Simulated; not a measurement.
Records of electronic-structure calculations.

SbP (model cell, started as layered BN type): phonons and vibrational spectra. Symmetry: P6_3/mmc, No. 194, hexagonal system. The conventional cell has a = 4.652 Å, b = 4.652 Å, c = 5.549 Å, α = 90.00°, β = 90.00°, γ = 120.00°. Sb has 5 P at 2.69 to 2.77 Å nearest. Nearest to P lie 5 Sb at 2.69 to 2.77 Å. Farther neighbours are not listed. The calculation used DFT LDA, scalar-relativistic, plane waves, PAW, with cutoff 420 eV, 10×10×6 k-mesh, 2×2×1 q-mesh, Methfessel-Paxton occupations, smearing width 0.15 eV in one of its runs. The space group after relaxation (within 0.01 Å) is P6_3/mmc, the volume per atom is 26.0 Å³ and the electronic character is no gap on this mesh. The highest optical mode at the zone centre (no LO-TO term) is 247 cm⁻¹ and the lowest optical zone-centre mode is -166 cm⁻¹. The lowest mode on the q mesh (acoustic modes at Γ apart) is -166 cm⁻¹ and for “imaginary modes on the 2×2×1 q mesh” the answer is yes. It took 4 runs, 5.8 min in all on 4 threads of Arm Neoverse N1, shared host (the runs of this entry). Modes are clearly imaginary (beyond 10i cm⁻¹) at 2 of the 2 irreducible wavevectors, most at Γ (165.7i cm⁻¹), so this structure is not a minimum of the energy. The optical modes at Γ span -166 to 247 cm⁻¹ (negative means imaginary). The structure was built from a prototype and need not be the compound's stable phase. The program's warnings: eigensolver not converged and vibrations at or below zero. The q mesh is too sparse to interpolate, so only the solved wavevectors are given. With no gap, or one that is small against the smearing, the frequencies hang on the k mesh and the smearing, most of all near Kohn anomalies. Spin-orbit coupling is left out, which can matter for the heavy elements here. A phonon run warned that its eigensolver left some bands unconverged in a pass. The starting cell was built on a prototype and not taken from a measurement, so the phase need not exist. These are harmonic frequencies at zero temperature: anharmonic shifts, linewidths and thermal expansion are left out.

```
Sb P
1.0
     4.65176    0.00000    0.00000
    -2.32588    4.02854    0.00000
     0.00000    0.00000    5.54866
Sb P
2 2
Direct
  0.33333 0.66667 0.25000
  0.66667 0.33333 0.75000
  0.66667 0.33333 0.25000
  0.33333 0.66667 0.75000
```

[Logs are printed without paths, hosts, clocks, repeated set-up lines and the standing remarks that a program may print on its own settings, such as how far it seeks lower states.]

[Hosts, paths, dates, database ids (printed as entryN), source tags and the programs' standing remarks are cut or masked in the printed files.]
